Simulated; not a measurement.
# NaH/NaF: band offsets and transmission through a thin layer, part 4 of 4

Is the second crystal in NaH/NaF a barrier for electrons, for holes, or both? The lead is NaH rock salt(001) and the layer set into it NaF rock salt(001), on a common net of side 3.422 Å (+0.0 % and +3.0 % against typed lattice constants near PBE's). Layer spacings come from each crystal relaxed along the normal on that net, and the joins take the mean spacing. The first steps treat the bulk crystals alone. r2SCAN has lattice constants of its own, so the true strain differs.

r2SCAN DFT, plane waves, PAW files (the session's first sound run).

So far, slowest decay in the lead, at its filling level (Å⁻¹): step 6 (T(E) of the stack, stack NaH 8 / NaF 2, barrier thickness …) 0.372.

**9. Transmission through the layer, stack NaH 8 / NaF 7, barrier thickness 15.86 Å**

Level of this step: r2SCAN DFT, plane waves, PAW files; ballistic transmission by layer matching, the first crystal as both leads.

System of this step: NaH (8) / NaF (7). The cell holds 30 atoms: 8 H, 15 Na and 7 F. Its edges and angles: a = 3.422 Å, b = 3.422 Å, c = 34.962 Å, α = 87.2°, β = 87.2°, γ = 90.0°. Regions: 0: NaH, 16 atoms (8 H and 8 Na); 1: NaF, 14 atoms (7 F and 7 Na). The structure's axis is c.

A thicker layer on the same net, with the same lead.

input.yaml reads:

```yaml
crystal:
  lattice:
    - [3.422, 0.0, 0.0]
    - [0.0, 3.422, 0.0]
    - [1.711, 1.711, 34.8786321151]
  atoms:
    - { symbol: H, position: [0.0, 0.0, 0.0] }
    - { symbol: Na, position: [0.5, 0.5, 0.0] }
    - { symbol: H, position: [0.4657946882, 0.4657946882, 0.0684106236] }
    - { symbol: Na, position: [-0.0342053118, -0.0342053118, 0.0684106236] }
    - { symbol: H, position: [-0.0684106236, -0.0684106236, 0.1368212472] }
    - { symbol: Na, position: [0.4315893764, 0.4315893764, 0.1368212472] }
    - { symbol: H, position: [0.3973840646, 0.3973840646, 0.2052318708] }
    - { symbol: Na, position: [-0.1026159354, -0.1026159354, 0.2052318708] }
    - { symbol: H, position: [-0.1368212472, -0.1368212472, 0.2736424944] }
    - { symbol: Na, position: [0.3631787528, 0.3631787528, 0.2736424944] }
    - { symbol: H, position: [0.328973441, 0.328973441, 0.3420531179] }
    - { symbol: Na, position: [-0.171026559, -0.171026559, 0.3420531179] }
    - { symbol: H, position: [-0.2052318708, -0.2052318708, 0.4104637415] }
    - { symbol: Na, position: [0.2947681292, 0.2947681292, 0.4104637415] }
    - { symbol: H, position: [0.2605628174, 0.2605628174, 0.4788743651] }
    - { symbol: Na, position: [-0.2394371826, -0.2394371826, 0.4788743651] }
    - { symbol: F, position: [-0.2727082317, -0.2727082317, 0.5454164634] }
    - { symbol: Na, position: [0.2272917683, 0.2272917683, 0.5454164634] }
    - { symbol: F, position: [0.1949549818, 0.1949549818, 0.6100900365] }
    - { symbol: Na, position: [-0.3050450182, -0.3050450182, 0.6100900365] }
    - { symbol: F, position: [-0.3373818048, -0.3373818048, 0.6747636095] }
    - { symbol: Na, position: [0.1626181952, 0.1626181952, 0.6747636095] }
    - { symbol: F, position: [0.1302814087, 0.1302814087, 0.7394371826] }
    - { symbol: Na, position: [-0.3697185913, -0.3697185913, 0.7394371826] }
    - { symbol: F, position: [-0.4020553778, -0.4020553778, 0.8041107556] }
    - { symbol: Na, position: [0.0979446222, 0.0979446222, 0.8041107556] }
    - { symbol: F, position: [0.0656078357, 0.0656078357, 0.8687843286] }
    - { symbol: Na, position: [-0.4343921643, -0.4343921643, 0.8687843286] }
    - { symbol: F, position: [-0.4667289508, -0.4667289508, 0.9334579017] }
    - { symbol: Na, position: [0.0332710492, 0.0332710492, 0.9334579017] }
kpoints:
  mp_grid: { grid: [8, 8, 1] }
scf:
  occupations: { method: fixed }
  max_iter: 120
hamiltonian:
  xc: r2scan
output:
  eigenvalues: true
  dos: { projected: true, e_range: [-5, 7], de: 0.05 }
  transmission:
    leads: [[6, 8]]
    kpoints: [[0.0, 0.0], [0.0, 0.5]]
    e_range: [-1.5, 6.4]
    de: 0.1
  write_potential: true
  write_density: true
  volumetric_format: npy
checkpoint:
  write: b7.run
  compress: false
  write_wavefunctions: false
```

Command:

```bash
> dft run input.yaml --threads 4 --pin off --max-ram 8192MiB --backend cpu --events-out ev --progress --plain --runs-dir out
```

Numbers of over 12 decimals in the logs are rounded to 6 here.

Output:

```text
[...]
Crystal: 30 atoms, lattice volume = 408.432 Å³
Basis set: ecut = 500 eV, 10339 PW (Γ), exchange–correlation on 100×100×1024 points (64 copies of the dense FFT grid, shifted against one another)
Bands: 126, of which v1, the nominal top of the filled ones, is band 96 counted from 1 (95 counted from 0)
Symmetry: 4 space group operations
k-points: 21 of 64
[...]
k-point 20: bands = [... 92 lower, 1.5615, 1.5615, 1.6068, 1.6068, 6.8432, 6.8432, 7.0693, 7.0693, ... 26 higher]
--- Transmission ---
  basis      : 121 plane waves across, 50 finite elements along
  points     : 2, as listed
[...]
channels       : 0.000000e0 a spin
[...]
slowest decay  : 0.3667 /Å at (0.0000, 0.0000)
  junction   : crystal 0 to crystal 0, 8.72 to 41.21 Å
    transmission   : 0.000000e0 a spin
[...]
[key lines of the parts left out:]
SCF converged after 7 iterations
Free energy (F): -28150.357091 eV
Fermi energy:    1.606798 eV
```

Wall time 50 s (4 threads of Arm Neoverse V1, shared host); peak memory 2.5 GiB; 3.3 min of CPU time.

At the listed wavevectors the lead's channels close after -0.10 eV and open again at +4.50 eV (grid energies). At +4.70 eV, 0.2 eV over the upper of these grid energies, the mean transmission is 2.2e-12, and at -0.30 eV it is 7.5e-9. In the worse lead the potential repeats within 0.2 meV, which the program lets pass.

**10. The series together**

Times are for 4 threads of Arm Neoverse V1, shared host. The runs compared:

```csv
no.,barrier thickness (Å),potential step in the lower lead (meV),time,memory (GiB)
1,4.58,0.2,17 s,1.3
2,6.83,0.1,26 s,1.6
3,11.34,0.4,35 s,2.0
4,15.86,0.2,50 s,2.5
```

The runs together. The transmission, mean over the listed wavevectors by energy, zero at the highest filled level on the SCF mesh:

```csv
energy (eV),4.58,6.83,11.34,15.86
-1.5000,0.0187,0.00189,1.9e-5,1.8e-7
-1.3000,0.0158,0.00147,1.3e-5,1.1e-7
-1.0000,0.0117,1.0e-3,7.2e-6,5.2e-8
-0.8000,0.00904,7.4e-4,5.0e-6,3.3e-8
-0.5000,0.00525,4.1e-4,2.5e-6,1.6e-8
-0.3000,0.00271,2.1e-4,1.3e-6,7.5e-9
0.0000,0,0,0,0
0.2000,0,0,0,0
0.5000,0,0,0,0
0.7000,0,0,0,0
1.0000,0,0,0,0
1.2000,0,0,0,0
1.5000,0,0,0,0
1.7000,0,0,0,0
2.0000,0,0,0,0
2.2000,0,0,0,0
2.5000,0,0,0,0
2.7000,0,0,0,0
3.0000,0,0,0,0
3.2000,0,0,0,0
3.5000,0,0,0,0
3.7000,0,0,0,0
4.0000,0,0,0,0
4.2000,0,0,0,0
4.5000,1.2e-4,1.3e-5,3.1e-9,6.0e-13
4.7000,3.7e-4,3.9e-5,1.0e-8,2.2e-12
5.0000,7.6e-4,7.4e-5,2.3e-8,6.2e-12
5.2000,0.00103,9.8e-5,3.5e-8,1.1e-11
5.4000,0.300,0.153,0.496,0.172
5.5000,0.443,0.242,0.445,0.406
5.6000,0.486,0.288,0.408,0.498
5.7000,0.500,0.319,0.388,0.482
5.8000,0.502,0.345,0.380,0.444
6.0000,0.495,0.388,0.389,0.402
6.2000,0.485,0.424,0.419,0.417
```

**11. Band offsets**

This step: Band offsets by the line-up of averaged potentials, r2SCAN DFT, plane waves, PAW files.

The middles of both crystals in the thickest stack are taken as bulk-like. The averaged potential there ties each bulk run's band edges to one scale.

align.yaml reads:

```yaml
offset:
  left: { bulk: { run: NaH.run }, window: [6.529, 11.301], period: 2.3861 }
  right: { bulk: { run: NaF.run }, window: [24.131, 28.643], period: 2.2557 }
  interface: { run: b7.run, axis: 3 }
```

Command:

```bash
> dft align-bands align.yaml -- --threads 4 --pin off
```

Output:

```text
valence offset -2.986 eV, conduction offset -0.556 eV (right less left)
  left: levels by r2scan on the potential of r2scan; from 6.53 to 11.30 Å its average varies by 0.0002 eV and climbs by +0.0001; the bulk's density to 0.00 %
  right: levels by r2scan on the potential of r2scan; from 24.13 to 28.64 Å its average varies by 0.0002 eV and climbs by -0.0001; the bulk's density to 0.00 %
  line-up -1.4409 eV
```

Wall time 0.1 s (4 threads).

Numbers from this step:

- valence-band offset: -2.986 eV
- conduction-band offset: -0.5559 eV
- line-up of the mean potentials: -1.441 eV
- climb of the potential across the left window: 9.84e-5 eV
- climb of the potential across the right window: -6.05e-5 eV

The valence offset is -2.99 eV. Inside the windows the averaged potential varies by 2.0e-4 eV at most, within the program's limit of 0.03 eV. By hand: the valence edge lies -0.483 eV from the mean potential in the first crystal and -2.028 eV in the second, and the means differ by -1.441 eV across the join, so the offset is (-2.028) − (-0.483) + (-1.441) = -2.986 eV.

**12. The alignment as a diagram**

This step: Band alignment, r2SCAN DFT, plane waves, PAW files.

No new run: the edges on one scale.

Band alignment, in eV, zero at the valence edge of the left side:

```csv
,conduction bottom,valence top
NaH (r2SCAN),4.37,0.00
NaF (r2SCAN),3.81,-2.99
```

**13. Outcome**

| Item | Value |
| --- | --- |
| valence-band offset (barrier less lead) | -2.99 eV |
| conduction-band offset (barrier less lead) | -0.556 eV |

In words: On joins as laid the valence offset is -2.99 eV and the conduction offset -0.56 eV. The gaps are staggered (type II): the layer blocks holes and collects electrons. The offsets join the lowest edges, whatever their valley, so carriers of one wavevector can meet a higher barrier. r2SCAN still narrows gaps, if less than LDA and GGA do, and that error enters the offsets. The transmission is the mean over the listed wavevectors alone, without spin-orbit coupling.

[Logs are printed without paths, hosts, clocks, repeated set-up lines and the standing remarks that a program may print on its own settings, such as how far it seeks lower states.]

[Hosts, paths, dates, database ids (printed as entryN), source tags and the programs' standing remarks are cut or masked in the printed files.]
